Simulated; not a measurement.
**Superlattices: Ga2AsP by DFT and G0W0**

Wanted: a short ladder of methods on each member of a series (Ga2AsP; superlattices).

Method: PBEsol, HSE06 and G0W0, plane waves, PAW.

Report form: the programs' logs are mostly left out.

The structure was built from a prototype and need not be the compound's stable phase.

### Step 1. The starting structure

It takes space group P-4m2 (No. 115, tetragonal). The conventional cell has a = 3.926 Å, b = 3.926 Å, c = 5.540 Å, α = 90.00°, β = 90.00°, γ = 90.00°. Ga has 2 P at 2.37 Å and 2 As at 2.43 Å nearest. Nearest to As lie 4 Ga at 2.43 Å. Nearest to P lie 4 Ga at 2.37 Å. It derives from GaAs. Farther neighbours are not listed.

The structure was relaxed with PBEsol.

### Step 2. Ga2AsP, (GaAs)1(GaP)1 along [001]: PBEsol

Levels along a band path, at the cheap level, show where the edges lie and whether the meshes to come will hold them.

This step: DFT, PBEsol, plane waves, PAW; PAW set soft_1.

input.yaml

```yaml
crystal:
  lattice:
    - [3.9260928781, 0.0, 0.0]
    - [0.0, 3.9260928781, 0.0]
    - [0.0, 0.0, 5.5400331922]
  atoms:
    - { symbol: Ga, position: [0.0, 0.0, 0.1207339346] }
    - { symbol: As, position: [0.5, 0.0, 0.3795733141] }
    - { symbol: Ga, position: [0.5, 0.5, 0.6384126936] }
    - { symbol: P, position: [0.0, 0.5, 0.8795733141] }
kpoints:
  mp_grid: { grid: [6, 6, 4] }
  band_path:
    path:
      - [[0.0, 0.0, 0.0], [0.0, 0.5, 0.0], [0.5, 0.5, 0.0], [0.0, 0.0, 0.0], [0.0, 0.0, 0.5], [0.0, 0.5, 0.5], [0.5, 0.5, 0.5], [0.0, 0.0, 0.5]]
      - [[0.0, 0.5, 0.0], [0.0, 0.5, 0.5]]
      - [[0.5, 0.5, 0.0], [0.5, 0.5, 0.5]]
    npoints: 10
hamiltonian:
  xc: pbesol
  pseudopotentials: { kind: paw, paw: { folder: soft_1 }, xc_functional: pbe }
scf:
  occupations: { method: fermi_dirac, width: 0.02 }
  n_extra_bands: 5
output:
  eigenvalues: true
  forces: true
  stress: true
  write_density: true
  write_potential: true
  elf: true
  volumetric_format: npy
```

Command:

```sh
> dft run input.yaml --threads 8 --pin off --max-ram 17510MiB --backend cpu --events-out ev --progress --plain --runs-dir out
```

Elapsed: 2.4 s, on 8 threads of Arm Neoverse V2, shared host; peak memory 0.49 GiB.

Numbers from this step:

```
pressure             : -0.04037 GPa
filled bands         : 23
gap                  : 1.040 eV
valence top at       : Γ
conduction bottom at : Γ
least direct gap     : 1.040 eV
```

The gap is direct, at Γ.

### Step 3. Ga2AsP, (GaAs)1(GaP)1 along [001]: G0W0

Now the one-shot GW correction: screening in the RPA, then the self-energy of the levels asked for. This step takes PAW set soft_1 files.

This step: G0W0 on PBEsol, plane waves, PAW; PAW set soft_1.

input.yaml, the sections that differ from step 2:

```yaml
kpoints:
  mp_grid: { grid: [4, 4, 4] }
scf:
  occupations: { method: fixed }
gw:
  n_empty_bands: 165
  ecut_chi: 90.0
  qp_bands: [v2, c2]
  qp_kpoints: band_edges
  screening: { model: contour_deformation }
# crystal, hamiltonian: as in step 2
# output: removed
```

The job ended after 31 s (8 threads; peak memory 1.3 GiB).

Numbers from this step:

| Quantity | Value |
| --- | --- |
| bands summed | 188 |
| RPA ε∞ on this mesh (eigenvalues) | 19.08, 22.17, 22.17 |
| plane waves in the screening matrix | 157 |
| q-points in the mesh | 64 |
| G0W0 gap on the mesh | 1.613 eV |
| k of the valence top | 0, 0, 0 |
| k of the conduction bottom | -0.5, -0.5, 0 |
| starting gap on the mesh | 1.033 eV |
| Z at the valence top | 0.7620 |
| Z at the conduction bottom | 0.7845 |
| least direct G0W0 gap on the computed points | 1.882 eV |

The gap on the mesh goes from 1.03 eV to 1.61 eV, a correction of +0.58 eV, though a band edge has moved to another state.

### Step 4. Ga2AsP, (GaAs)1(GaP)1 along [001]: HSE06

HSE06 mixes in a quarter of exact exchange at short range. Exchange couples all pairs of k points, which makes a full band path dear, so levels are read on the mesh and at chosen points.

This step: DFT, HSE06, plane waves, PAW; PAW set soft_1.

input.yaml

```yaml
crystal:
  lattice:
    - [3.9260928781, 0.0, 0.0]
    - [0.0, 3.9260928781, 0.0]
    - [0.0, 0.0, 5.5400331922]
  atoms:
    - { symbol: Ga, position: [0.0, 0.0, 0.1207339346] }
    - { symbol: As, position: [0.5, 0.0, 0.3795733141] }
    - { symbol: Ga, position: [0.5, 0.5, 0.6384126936] }
    - { symbol: P, position: [0.0, 0.5, 0.8795733141] }
kpoints:
  mp_grid: { grid: [4, 4, 4] }
  band_path:
    path:
      - [0.0, 0.0, 0.0]
      - [0.0, 0.5, 0.0]
      - [0.5, 0.5, 0.0]
      - [0.0, 0.0, 0.5]
      - [0.0, 0.5, 0.5]
      - [0.5, 0.5, 0.5]
    npoints: 1
hamiltonian:
  xc: hse06
  pseudopotentials: { kind: paw, paw: { folder: soft_1 } }
scf:
  occupations: { method: fixed }
  n_extra_bands: 5
output:
  eigenvalues: true
```

Elapsed: 21 s, on 8 threads; peak memory 1.9 GiB.

Numbers from this step:

- gap: 1.891 eV
- valence top at: Γ
- conduction bottom at: M
- least direct gap: 1.993 eV
- exact-exchange fraction: 0.25

The gap stands +0.85 eV against PBEsol, and the conduction bottom moves to (0.500, 0.500, 0.000).

### Step 5. Ga2AsP, (GaAs)1(GaP)1 along [001]: PBEsol+SOC

Spin-orbit coupling can split or shift the edges; a non-collinear run measures by how much.

This step: DFT, PBEsol with spin-orbit coupling, plane waves, PAW; PAW set soft_1.

Changes to input.yaml since step 4:

```diff
@@ -11,3 +11,3 @@
 kpoints:
-  mp_grid: { grid: [4, 4, 4] }
+  mp_grid: { grid: [6, 6, 4] }
   band_path:
@@ -22,8 +22,13 @@
 hamiltonian:
-  xc: hse06
-  pseudopotentials: { kind: paw, paw: { folder: soft_1 } }
+  xc: pbesol
+  pseudopotentials: { kind: paw_fr, paw: { folder: soft_1 }, xc_functional: pbe }
 scf:
-  occupations: { method: fixed }
-  n_extra_bands: 5
+  occupations: { method: fermi_dirac, width: 0.02 }
+  n_extra_bands: 10
+magnetization:
+  noncollinear: true
+  spin_orbit: true
 output:
   eigenvalues: true
+  forces: true
+  stress: true
```

Elapsed: 7.7 s, on 8 threads; peak memory 1.1 GiB; 56 s of CPU time.

Numbers from this step:

```
pressure             : -0.05379 GPa
gap                  : 0.9643 eV
valence top at       : Γ
conduction bottom at : Γ
least direct gap     : 0.9643 eV
```

The gap stands −0.08 eV against PBEsol.

### Step 6. Ga2AsP, (GaAs)2(GaP)2 along [001]: PBEsol

This step: DFT, PBEsol, plane waves, PAW; PAW set soft_1.

input.yaml

```yaml
crystal:
  lattice:
    - [3.9259473074, 0.0, 0.0]
    - [0.0, 3.9259473074, 0.0]
    - [0.0, 0.0, 11.0769864183]
  atoms:
    - { symbol: Ga, position: [0.0, 0.0, 0.0602152032] }
    - { symbol: As, position: [0.5, 0.0, 0.1898820111] }
    - { symbol: Ga, position: [0.5, 0.5, 0.3193599712] }
    - { symbol: As, position: [0.0, 0.5, 0.4488379313] }
    - { symbol: Ga, position: [0.0, 0.0, 0.5785047392] }
    - { symbol: P, position: [0.5, 0.0, 0.6988655742] }
    - { symbol: Ga, position: [0.5, 0.5, 0.8193599712] }
    - { symbol: P, position: [0.0, 0.5, 0.9398543682] }
kpoints:
  mp_grid: { grid: [6, 6, 2] }
  band_path:
    path:
      - [[0.0, 0.0, 0.0], [0.0, 0.5, 0.0], [0.5, 0.5, 0.0], [0.0, 0.0, 0.0], [0.0, 0.0, 0.5], [0.0, 0.5, 0.5], [0.5, 0.5, 0.5], [0.0, 0.0, 0.5]]
      - [[0.0, 0.5, 0.0], [0.0, 0.5, 0.5]]
      - [[0.5, 0.5, 0.0], [0.5, 0.5, 0.5]]
    npoints: 10
hamiltonian:
  xc: pbesol
  pseudopotentials: { kind: paw, paw: { folder: soft_1 }, xc_functional: pbe }
scf:
  occupations: { method: fermi_dirac, width: 0.02 }
  n_extra_bands: 6
output:
  eigenvalues: true
  forces: true
  stress: true
  write_density: true
  write_potential: true
  elf: true
  volumetric_format: npy
```

The job ended after 8.7 s (8 threads; peak memory 1 GiB; 67 s of CPU time).

This step gave:

```yaml
pressure: -6.69e-5 GPa
gap: 1.050 eV
valence_top_at: Γ
conduction_bottom_at: Γ
least_direct_gap: 1.050 eV
```

The gap is direct, at Γ.

The structure is tetragonal, space group P-4m2 (No. 115). Conventional cell: a = 3.926 Å, b = 3.926 Å, c = 11.077 Å, α = 90.00°, β = 90.00°, γ = 90.00°. Nearest to Ga lie 2 P at 2.37 Å and 2 As at 2.43 Å. As has 4 Ga at 2.43 Å nearest. Nearest to Ga lie 4 As at 2.43 Å. Nearest to P lie 4 Ga at 2.37 Å. Nearest to Ga lie 4 P at 2.37 Å. It derives from GaAs. Farther neighbours are not listed.

The structure was relaxed with PBEsol.

### Step 7. Ga2AsP, (GaAs)2(GaP)2 along [001]: G0W0

This step: G0W0 on PBEsol, plane waves, PAW; PAW set soft_1.

input.yaml, the sections that differ from step 6:

```yaml
kpoints:
  mp_grid: { grid: [4, 4, 2] }
scf:
  occupations: { method: fixed }
gw:
  n_empty_bands: 331
  ecut_chi: 90.0
  qp_bands: [v2, c2]
  qp_kpoints: band_edges
  screening: { model: contour_deformation }
# crystal, hamiltonian: as in step 6
# output: removed
```

It took 98 s on 8 threads; peak memory 4 GiB; 12 min of CPU time.

Numbers from this step:

```
bands summed                                 : 377
RPA ε∞ on this mesh (eigenvalues)            : 18.85, 22.39, 22.39
plane waves in the screening matrix          : 325
G0W0 gap on the mesh                         : 1.799 eV
k of the valence top                         : 0, 0, 0
k of the conduction bottom                   : 0, 0, 0
starting gap on the mesh                     : 1.044 eV
least direct G0W0 gap on the computed points : 1.799 eV
```

The gap on the mesh goes from 1.04 eV to 1.80 eV, a correction of +0.76 eV, though a band edge has moved to another state.

### Step 8. Ga2AsP, (GaAs)2(GaP)2 along [001]: HSE06

This step: DFT, HSE06, plane waves, PAW; PAW set soft_1.

Changes to input.yaml since step 7:

```diff
@@ -16,12 +16,18 @@
   mp_grid: { grid: [4, 4, 2] }
+  band_path:
+    path:
+      - [0.0, 0.0, 0.0]
+      - [0.0, 0.5, 0.0]
+      - [0.5, 0.5, 0.0]
+      - [0.0, 0.0, 0.5]
+      - [0.0, 0.5, 0.5]
+      - [0.5, 0.5, 0.5]
+    npoints: 1
 hamiltonian:
-  xc: pbesol
-  pseudopotentials: { kind: paw, paw: { folder: soft_1 }, xc_functional: pbe }
+  xc: hse06
+  pseudopotentials: { kind: paw, paw: { folder: soft_1 } }
 scf:
   occupations: { method: fixed }
-gw:
-  n_empty_bands: 331
-  ecut_chi: 90.0
-  qp_bands: [v2, c2]
-  qp_kpoints: band_edges
-  screening: { model: contour_deformation }
+  n_extra_bands: 6
+output:
+  eigenvalues: true
```

Wall time 49 s (8 threads); peak memory 3 GiB.

This step gave:

* gap: 2.062 eV
* valence top at: Γ
* conduction bottom at: Z
* least direct gap: 2.065 eV

The gap stands +1.01 eV against PBEsol, and the conduction bottom moves to (0.000, 0.000, 0.500).

### Step 9. Ga2AsP, (GaAs)2(GaP)2 along [001]: PBEsol+SOC

This step: DFT, PBEsol with spin-orbit coupling, plane waves, PAW; PAW set soft_1.

Changes to input.yaml since step 8:

```diff
@@ -15,3 +15,3 @@
 kpoints:
-  mp_grid: { grid: [4, 4, 2] }
+  mp_grid: { grid: [6, 6, 2] }
   band_path:
@@ -26,8 +26,13 @@
 hamiltonian:
-  xc: hse06
-  pseudopotentials: { kind: paw, paw: { folder: soft_1 } }
+  xc: pbesol
+  pseudopotentials: { kind: paw_fr, paw: { folder: soft_1 }, xc_functional: pbe }
 scf:
-  occupations: { method: fixed }
-  n_extra_bands: 6
+  occupations: { method: fermi_dirac, width: 0.02 }
+  n_extra_bands: 12
+magnetization:
+  noncollinear: true
+  spin_orbit: true
 output:
   eigenvalues: true
+  forces: true
+  stress: true
```

Wall time 23 s (8 threads); peak memory 3 GiB.

This step gave:

- pressure: -0.01335 GPa
- gap: 0.9717 eV
- valence top at: Γ
- conduction bottom at: Γ
- least direct gap: 0.9717 eV

The gap stands −0.08 eV against PBEsol.

### Step 10. Ga2AsP, (GaAs)3(GaP)3 along [001]: PBEsol

This step: DFT, PBEsol, plane waves, PAW; PAW set soft_1.

input.yaml

```yaml
crystal:
  lattice:
    - [3.9263224714, 0.0, 0.0]
    - [0.0, 3.9263224714, 0.0]
    - [0.0, 0.0, 16.615640584]
  atoms:
    - { symbol: Ga, position: [0.0, 0.0, 0.040071429] }
    - { symbol: As, position: [0.5, 0.0, 0.1265144175] }
    - { symbol: Ga, position: [0.5, 0.5, 0.2128309859] }
    - { symbol: As, position: [0.0, 0.5, 0.2992888568] }
    - { symbol: Ga, position: [0.0, 0.0, 0.3857467277] }
    - { symbol: As, position: [0.5, 0.0, 0.4720632962] }
    - { symbol: Ga, position: [0.5, 0.5, 0.5585062846] }
    - { symbol: P, position: [0.0, 0.5, 0.6387463484] }
    - { symbol: Ga, position: [0.0, 0.0, 0.7190849933] }
    - { symbol: P, position: [0.5, 0.0, 0.7992888568] }
    - { symbol: Ga, position: [0.5, 0.5, 0.8794927203] }
    - { symbol: P, position: [0.0, 0.5, 0.9598313652] }
kpoints:
  mp_grid: { grid: [6, 6, 2] }
  band_path:
    path:
      - [[0.0, 0.0, 0.0], [0.0, 0.5, 0.0], [0.5, 0.5, 0.0], [0.0, 0.0, 0.0], [0.0, 0.0, 0.5], [0.0, 0.5, 0.5], [0.5, 0.5, 0.5], [0.0, 0.0, 0.5]]
      - [[0.0, 0.5, 0.0], [0.0, 0.5, 0.5]]
      - [[0.5, 0.5, 0.0], [0.5, 0.5, 0.5]]
    npoints: 10
hamiltonian:
  xc: pbesol
  pseudopotentials: { kind: paw, paw: { folder: soft_1 }, xc_functional: pbe }
scf:
  occupations: { method: fermi_dirac, width: 0.02 }
  n_extra_bands: 8
output:
  eigenvalues: true
  forces: true
  stress: true
  write_density: true
  write_potential: true
  elf: true
  volumetric_format: npy
```

Wall time 20 s (8 threads); peak memory 1.9 GiB.

Numbers from this step:

```
pressure             : -0.002239 GPa
gap                  : 1.026 eV
valence top at       : Γ
conduction bottom at : Γ
least direct gap     : 1.026 eV
```

The gap is direct, at Γ.

The electronic bands at the labelled points (eV, zero at the top of the highest nominally filled band):

```tsv
point	band 66	band 67	band 68	band 69	band 70	band 71	band 72	band 73
Γ	-1.03	-0.06	0.00	0.00	1.03	1.24	1.26	1.53
halfway	-0.91	-0.86	-0.86	-0.24	1.73	1.75	1.80	2.34
X	-1.52	-0.96	-0.93	-0.93	1.73	1.76	1.81	1.84
halfway	-2.07	-2.04	-2.00	-1.98	2.28	2.34	2.52	2.57
M	-2.79	-2.75	-2.75	-2.71	1.30	1.47	1.61	1.61
halfway	-1.76	-1.74	-1.22	-1.20	1.95	2.97	3.02	3.18
Γ	-1.03	-0.06	0.00	0.00	1.03	1.24	1.26	1.53
halfway	-0.73	-0.44	-0.08	-0.08	1.21	1.25	1.40	1.62
Z	-0.53	-0.53	-0.21	-0.21	1.19	1.24	1.77	1.88
halfway	-0.94	-0.90	-0.66	-0.31	1.80	1.86	1.96	2.14
R	-1.18	-0.97	-0.93	-0.92	1.18	1.19	2.43	2.54
halfway	-2.25	-2.19	-2.01	-2.01	2.14	2.16	2.21	2.23
A	-2.98	-2.95	-2.94	-2.92	1.85	1.85	1.98	2.00
halfway	-1.55	-1.54	-1.29	-1.24	2.52	2.53	2.78	2.83
Z	-0.53	-0.53	-0.21	-0.21	1.19	1.24	1.77	1.88
jump to X	-1.52	-0.96	-0.93	-0.93	1.73	1.76	1.81	1.84
halfway	-1.38	-0.96	-0.93	-0.93	1.37	1.37	2.19	2.26
R	-1.18	-0.97	-0.93	-0.92	1.18	1.19	2.43	2.54
jump to M	-2.79	-2.75	-2.75	-2.71	1.30	1.47	1.61	1.61
halfway	-2.84	-2.82	-2.82	-2.77	1.44	1.61	1.75	1.75
A	-2.98	-2.95	-2.94	-2.92	1.85	1.85	1.98	2.00
```

The cell holds 12 atoms: 6 Ga, 3 As and 3 P. Its edges and angles: a = 3.926 Å, b = 3.926 Å, c = 16.616 Å, α = 90.0°, β = 90.0°, γ = 90.0°. It derives from GaAs. Regions: GaAs, 6 atoms (3 Ga and 3 As); GaP, 6 atoms (3 Ga and 3 P). The structure's axis is c.

The structure was relaxed with PBEsol.

### Step 11. Ga2AsP, (GaAs)3(GaP)3 along [001]: G0W0

This step: G0W0 on PBEsol, plane waves, PAW; PAW set soft_1.

input.yaml, the sections that differ from step 10:

```yaml
kpoints:
  mp_grid: { grid: [4, 4, 2] }
scf:
  occupations: { method: fixed }
gw:
  n_empty_bands: 496
  ecut_chi: 90.0
  qp_bands: [v4, c4]
  qp_kpoints: band_edges
  screening: { model: contour_deformation }
# crystal, hamiltonian: as in step 10
# output: removed
```

It took 6.9 min on 8 threads; peak memory 8.7 GiB.

This step gave:

```
bands summed                                 : 565
RPA ε∞ on this mesh (eigenvalues)            : 14.97, 19.81, 19.81
plane waves in the screening matrix          : 485
G0W0 gap on the mesh                         : 1.736 eV
k of the valence top                         : 0, 0, 0
k of the conduction bottom                   : 0, 0, -0.5
starting gap on the mesh                     : 1.020 eV
least direct G0W0 gap on the computed points : 1.752 eV
```

The gap on the mesh goes from 1.02 eV to 1.74 eV, a correction of +0.72 eV, though a band edge has moved to another state.

### Step 12. Ga2AsP, (GaAs)3(GaP)3 along [001]: HSE06

This step: DFT, HSE06, plane waves, PAW; PAW set soft_1.

Changes to input.yaml since step 11:

```diff
@@ -20,12 +20,18 @@
   mp_grid: { grid: [4, 4, 2] }
+  band_path:
+    path:
+      - [0.0, 0.0, 0.0]
+      - [0.0, 0.5, 0.0]
+      - [0.5, 0.5, 0.0]
+      - [0.0, 0.0, 0.5]
+      - [0.0, 0.5, 0.5]
+      - [0.5, 0.5, 0.5]
+    npoints: 1
 hamiltonian:
-  xc: pbesol
-  pseudopotentials: { kind: paw, paw: { folder: soft_1 }, xc_functional: pbe }
+  xc: hse06
+  pseudopotentials: { kind: paw, paw: { folder: soft_1 } }
 scf:
   occupations: { method: fixed }
-gw:
-  n_empty_bands: 496
-  ecut_chi: 90.0
-  qp_bands: [v4, c4]
-  qp_kpoints: band_edges
-  screening: { model: contour_deformation }
+  n_extra_bands: 8
+output:
+  eigenvalues: true
```

Elapsed: 1.9 min, on 8 threads; peak memory 5.6 GiB.

Numbers from this step:

| Property | Result |
| --- | --- |
| gap | 1.972 eV |
| valence top at | Γ |
| conduction bottom at | Z |
| least direct gap | 1.987 eV |

The gap stands +0.95 eV against PBEsol, and the conduction bottom moves to (0.000, 0.000, 0.500).

### Step 13. Ga2AsP, (GaAs)3(GaP)3 along [001]: PBEsol+SOC

This step: DFT, PBEsol with spin-orbit coupling, plane waves, PAW; PAW set soft_1.

Changes to input.yaml since step 12:

```diff
@@ -19,3 +19,3 @@
 kpoints:
-  mp_grid: { grid: [4, 4, 2] }
+  mp_grid: { grid: [6, 6, 2] }
   band_path:
@@ -30,8 +30,13 @@
 hamiltonian:
-  xc: hse06
-  pseudopotentials: { kind: paw, paw: { folder: soft_1 } }
+  xc: pbesol
+  pseudopotentials: { kind: paw_fr, paw: { folder: soft_1 }, xc_functional: pbe }
 scf:
-  occupations: { method: fixed }
-  n_extra_bands: 8
+  occupations: { method: fermi_dirac, width: 0.02 }
+  n_extra_bands: 16
+magnetization:
+  noncollinear: true
+  spin_orbit: true
 output:
   eigenvalues: true
+  forces: true
+  stress: true
```

Elapsed: 72 s, on 8 threads; peak memory 6.1 GiB.

Numbers from this step:

| Item | Value |
| --- | --- |
| pressure | -0.01505 GPa |
| gap | 0.9438 eV |
| valence top at | Γ |
| conduction bottom at | Γ |
| least direct gap | 0.9438 eV |

The gap stands −0.08 eV against PBEsol.

### Step 14. Ga2AsP, (GaAs)4(GaP)4 along [001]: PBEsol

This step: DFT, PBEsol, plane waves, PAW; PAW set soft_1.

input.yaml

```yaml
crystal:
  lattice:
    - [3.9267132076, 0.0, 0.0]
    - [0.0, 3.9267132076, 0.0]
    - [0.0, 0.0, 22.1527784716]
  atoms:
    - { symbol: Ga, position: [0.0, 0.0, 0.0299911296] }
    - { symbol: As, position: [0.5, 0.0, 0.0948201336] }
    - { symbol: Ga, position: [0.5, 0.5, 0.1595617726] }
    - { symbol: As, position: [0.0, 0.5, 0.2244072261] }
    - { symbol: Ga, position: [0.0, 0.0, 0.2892532997] }
    - { symbol: As, position: [0.5, 0.0, 0.3540993733] }
    - { symbol: Ga, position: [0.5, 0.5, 0.4189448268] }
    - { symbol: As, position: [0.0, 0.5, 0.4836864657] }
    - { symbol: Ga, position: [0.0, 0.0, 0.5485154698] }
    - { symbol: P, position: [0.5, 0.0, 0.6086973828] }
    - { symbol: Ga, position: [0.5, 0.5, 0.668944743] }
    - { symbol: P, position: [0.0, 0.5, 0.7290964393] }
    - { symbol: Ga, position: [0.0, 0.0, 0.7892532997] }
    - { symbol: P, position: [0.5, 0.0, 0.84941016] }
    - { symbol: Ga, position: [0.5, 0.5, 0.9095618564] }
    - { symbol: P, position: [0.0, 0.5, 0.9698092166] }
kpoints:
  mp_grid: { grid: [6, 6, 2] }
  band_path:
    path:
      - [[0.0, 0.0, 0.0], [0.0, 0.5, 0.0], [0.5, 0.5, 0.0], [0.0, 0.0, 0.0], [0.0, 0.0, 0.5], [0.0, 0.5, 0.5], [0.5, 0.5, 0.5], [0.0, 0.0, 0.5]]
      - [[0.0, 0.5, 0.0], [0.0, 0.5, 0.5]]
      - [[0.5, 0.5, 0.0], [0.5, 0.5, 0.5]]
    npoints: 10
hamiltonian:
  xc: pbesol
  pseudopotentials: { kind: paw, paw: { folder: soft_1 }, xc_functional: pbe }
scf:
  occupations: { method: fermi_dirac, width: 0.02 }
  n_extra_bands: 9
output:
  eigenvalues: true
  forces: true
  stress: true
  write_density: true
  write_potential: true
  elf: true
  volumetric_format: npy
```

Elapsed: 38 s, on 8 threads; peak memory 3.2 GiB.

Numbers from this step:

```
pressure             : -0.003811 GPa
gap                  : 0.9954 eV
valence top at       : Γ
conduction bottom at : Γ
least direct gap     : 0.9954 eV
```

The gap is direct, at Γ.

The cell holds 16 atoms: 8 Ga, 4 As and 4 P. Cell: a = 3.927 Å, b = 3.927 Å, c = 22.153 Å, α = 90.0°, β = 90.0°, γ = 90.0°. It derives from GaAs. Regions: GaAs, 8 atoms (4 Ga and 4 As); GaP, 8 atoms (4 Ga and 4 P). The structure's axis is c.

The structure was relaxed with PBEsol.

(Part 1 of 2 ends here.)

[Paths, hosts, dates, memory and timing lines, banners, echoed tables and standing remarks are left out of the program output.]

[Logs are printed without paths, hosts, clocks, repeated set-up lines and the standing remarks that a program may print on its own settings, such as how far it seeks lower states.]

[Runs of the session that timed out or met a known fault of the program may be left out.]

[Cells called generated may have been cut or substituted from an entry of the Crystallography Open Database or the Materials Project.]

[Hosts, paths, dates, database ids (printed as entryN), source tags and the programs' standing remarks are cut or masked in the printed files.]
